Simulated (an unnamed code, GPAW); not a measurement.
# Work function of 1T-ZrSe2 monolayer at several levels, part 3 of 4

Wanted: work functions and dipole of 1T-ZrSe2 monolayer. Where a layer proves gapped, the work function hangs on where the smearing puts the Fermi level, and the band edges take its place.

GPAW 26.7.0 and the unnamed code; unnamed-code plane waves; layer without images along its normal, relaxation of atoms and in-plane cell (the session's first sound run).

So far, upper work function (eV): step 3 (the slab's potential, PBE, GPAW) 5.40; step 4 (self-consistent run: xc = "vdW-DF2", GPAW, PAW setups, GPAW) 5.70; step 5 (OptPBE vdW: xc = "optPBE-vdW", GPAW, PAW setups, GPAW) 5.59.

### 6. Self-consistent run: xc = "LDA"

Level of this step: GPAW, PAW setups; slab in vacuum (GPAW).

The same geometry under LDA, to see how far the functional moves the levels against the vacuum.

run.py

```python
import json
import numpy as np
from ase import Atoms
from gpaw import GPAW, PW

slab = Atoms(
    ['Se', 'Zr', 'Se'],
    positions=[
        [1.90006, 1.09700, 9.00000],
        [-0.00000, -0.00000, 10.58170],
        [-0.00000, 2.19400, 12.16339]],
    cell=[[3.80012, 0.0, -0.0], [-1.90006, 3.291, -0.0], [-0.0, -0.0, 21.1634]],
    pbc=[True, True, False])

slab.calc = GPAW(mode=PW(400), xc='LDA', kpts={'size': (9, 9, 1), 'gamma': True},
                 occupations={'name': 'fermi-dirac', 'width': 0.05}, nbands='140%',
                 convergence={'density': 1e-05}, maxiter=200,
                 poissonsolver={'dipolelayer': 'xy'},
                 symmetry={'tolerance': 1e-3}, txt='slab.txt')
result = {}
energy = slab.get_potential_energy()
fermi = slab.calc.get_fermi_level()
v = slab.calc.get_electrostatic_potential().mean((0, 1)) - fermi
n = slab.calc.get_pseudo_density().mean((0, 1))
L = slab.cell[2, 2]
z = np.arange(len(v)) * L / len(v)
low, high = slab.positions[:, 2].min(), slab.positions[:, 2].max()
below, above = np.interp([low - 6.8, high + 6.8], z, v)
slopes = [np.interp(x, z, np.gradient(v, z)) for x in (low - 6.8, high + 6.8)]
eps = np.array([[slab.calc.get_eigenvalues(k, s) for k in range(len(slab.calc.get_ibz_k_points()))]
                for s in range(slab.calc.get_number_of_spins())]) - fermi
top, bottom = eps[eps < 0].max(), eps[eps > 0].min()
dipole = slab.get_dipole_moment()[2]
print(f'energy {energy:.4f} eV, Fermi level {fermi:.4f} eV, dipole {dipole:.5f} e A')
print(f'potential 6.8 A off the faces, from the Fermi level: lower {below:.4f} eV, upper {above:.4f} eV')
print(f'slope of the potential there: lower {slopes[0]:.5f}, upper {slopes[1]:.5f} eV/A')
print(f'nearest levels on the mesh: {top:.4f} and {bottom:.4f} eV')
print('magnetic moment', round(slab.get_magnetic_moment(), 3))
result.update(energy=energy, fermi=fermi, dipole=dipole, below=below, above=above, slopes=slopes, edges=[top, bottom],
              z=z.tolist(), v=v.tolist(), n=n.tolist(), positions=slab.positions.tolist(),
              forces=slab.get_forces(apply_constraint=False).tolist(), moments=slab.get_magnetic_moments().tolist())
json.dump(result, open('result.json', 'w'))
```

Launch:

```sh
$ OMP_NUM_THREADS=1 OPENBLAS_NUM_THREADS=1 python run.py
```

What it wrote:

```text
energy -20.2557 eV, Fermi level -2.3899 eV, dipole 0.00009 e A
potential 6.8 A off the faces, from the Fermi level: lower 5.6481 eV, upper 5.6491 eV
slope of the potential there: lower -0.00002, upper 0.00002 eV/A
nearest levels on the mesh: -0.1970 and 0.2551 eV
magnetic moment 0.0
```

This step gave:

```
dipole along the normal                    : 8.77e-5 e·Å
levels nearest the Fermi level on the mesh : -0.1970, 0.2551 eV from the Fermi level
upper work function                        : 5.649 eV
lower work function                        : 5.648 eV
```

The electrostatic potential energy of an electron (without an applied field's), less the Fermi level, planar mean by z:

```
z (Å)  electrostatic potential energy of an electron (without an applied field's), less the Fermi level, planar mean (eV)
    0                                                                                                                5.65
    1                                                                                                                5.65
    2                                                                                                                5.65
    3                                                                                                                5.65
    4                                                                                                                5.65
    5                                                                                                                5.65
    6                                                                                                                5.64
    7                                                                                                                5.55
    8                                                                                                                3.59
    9                                                                                                               -14.0
   10                                                                                                               -6.96
   11                                                                                                               -9.85
   12                                                                                                               -12.8
   13                                                                                                                2.29
   14                                                                                                                5.49
   15                                                                                                                5.64
   16                                                                                                                5.65
   17                                                                                                                5.65
   18                                                                                                                5.65
   19                                                                                                                5.65
   20                                                                                                                5.65
   21                                                                                                                5.65
```

The highest filled level lies 0.197 eV under the Fermi level, so the ionisation energy from the upper face is 5.649 + 0.197 = 5.846 eV, against 5.634 eV in the base run.

### 7. Real-space grid: mode = "fd"

A real-space grid is a second complete basis, so it checks the plane-wave result.

run.py: that of step 6 with these lines changed.

```diff
@@ -3,3 +3,3 @@
 from ase import Atoms
-from gpaw import GPAW, PW
+from gpaw import GPAW
 
@@ -14,3 +14,3 @@
 
-slab.calc = GPAW(mode=PW(400), xc='LDA', kpts={'size': (9, 9, 1), 'gamma': True},
+slab.calc = GPAW(mode='fd', h=0.18, xc='PBE', kpts={'size': (9, 9, 1), 'gamma': True},
                  occupations={'name': 'fermi-dirac', 'width': 0.05}, nbands='140%',
```

What it wrote:

```text
energy -18.4437 eV, Fermi level -5.3962 eV, dipole -0.00007 e A
potential 6.8 A off the faces, from the Fermi level: lower 5.3956 eV, upper 5.3967 eV
slope of the potential there: lower -0.00000, upper 0.00000 eV/A
nearest levels on the mesh: -0.2356 and 0.2935 eV
magnetic moment 0.0
```

Numbers from this step:

| Item | Value |
| --- | --- |
| dipole along the normal | -7.35e-5 e·Å |
| levels nearest the Fermi level on the mesh | -0.2356, 0.2935 eV from the Fermi level |
| upper work function | 5.397 eV |
| lower work function | 5.396 eV |
| upper ionisation energy | 5.632 eV |

Electrostatic potential energy of an electron (without an applied field's), less the Fermi level, planar mean against z:

z (Å), electrostatic potential energy of an electron (without an applied field's), less the Fermi level, planar mean (eV) and a bar from the least value:
```
      0.0        5.4 ##############################
      0.5        5.4 ##############################
      1.0        5.4 ##############################
      1.5        5.4 ##############################
      2.0        5.4 ##############################
      2.5        5.4 ##############################
      3.0        5.4 ##############################
      3.5        5.4 ##############################
      4.0        5.4 ##############################
      4.5        5.4 ##############################
      5.0        5.4 ##############################
      5.5        5.4 ##############################
      6.0        5.4 ##############################
      6.5        5.4 ##############################
      7.0        5.3 ##############################
      7.5        4.9 #############################
      8.0        3.3 ###########################
      8.5       -3.2 ##################
      9.0      -14.4 ##
      9.5       -6.5 #############
     10.0       -7.3 ############
     10.5      -15.6 
     11.0      -10.2 ########
     11.5       -5.1 ###############
     12.0      -13.1 ####
     12.5       -7.5 ############
     13.0        2.0 #########################
     13.5        4.7 #############################
     14.0        5.2 ##############################
     14.5        5.4 ##############################
     15.0        5.4 ##############################
     15.5        5.4 ##############################
     16.0        5.4 ##############################
     16.5        5.4 ##############################
     17.0        5.4 ##############################
     17.5        5.4 ##############################
     18.0        5.4 ##############################
     18.5        5.4 ##############################
     19.0        5.4 ##############################
     19.5        5.4 ##############################
     20.0        5.4 ##############################
     20.5        5.4 ##############################
     21.0        5.4 ##############################
```

The highest filled level lies 0.236 eV under the Fermi level, so the ionisation energy from the upper face is 5.397 + 0.236 = 5.632 eV, against 5.634 eV in the base run.

### 8. Atomic orbitals: mode = "lcao"

Atom-centred orbitals end a few angstrom from the surface, which tests how much the density's tail matters.

run.py: that of step 7 with these lines changed.

```diff
@@ -14,4 +14,4 @@
 
-slab.calc = GPAW(mode='fd', h=0.18, xc='PBE', kpts={'size': (9, 9, 1), 'gamma': True},
-                 occupations={'name': 'fermi-dirac', 'width': 0.05}, nbands='140%',
+slab.calc = GPAW(mode='lcao', basis='dzp', h=0.18, xc='PBE', kpts={'size': (9, 9, 1), 'gamma': True},
+                 occupations={'name': 'fermi-dirac', 'width': 0.05}, nbands='120%',
                  convergence={'density': 1e-05}, maxiter=200,
```

What it wrote:

```text
energy -17.7685 eV, Fermi level -5.3587 eV, dipole -0.00007 e A
potential 6.8 A off the faces, from the Fermi level: lower 5.3581 eV, upper 5.3592 eV
slope of the potential there: lower 0.00000, upper 0.00000 eV/A
nearest levels on the mesh: -0.1783 and 0.2366 eV
magnetic moment 0.0
```

Numbers from this step:

```yaml
dipole_along_the_normal: -7.36e-5 e·Å
levels_nearest_the_fermi_level_on_the_mesh: -0.1783, 0.2366 eV from the Fermi level
upper_work_function: 5.359 eV
lower_work_function: 5.358 eV
upper_ionisation_energy: 5.537 eV
```

The highest filled level lies 0.178 eV under the Fermi level, so the ionisation energy from the upper face is 5.359 + 0.178 = 5.537 eV, against 5.634 eV in the base run.

### 9. All levels side by side

The runs compared:

```
no.         run  upper ionisation energy (eV)
  1          pw                         5.634
  2     vdW DF2                         5.969
  3  optPBE vdW                         5.846
  4         LDA                         5.846
  5          fd                         5.632
  6        lcao                         5.537
```

(Continued in part 4 of 4.)

[Logs are printed without paths, hosts, clocks, repeated set-up lines and the standing remarks that a program may print on its own settings, such as how far it seeks lower states.]

[Hosts, paths, dates, database ids (printed as entryN), source tags and the programs' standing remarks are cut or masked in the printed files.]
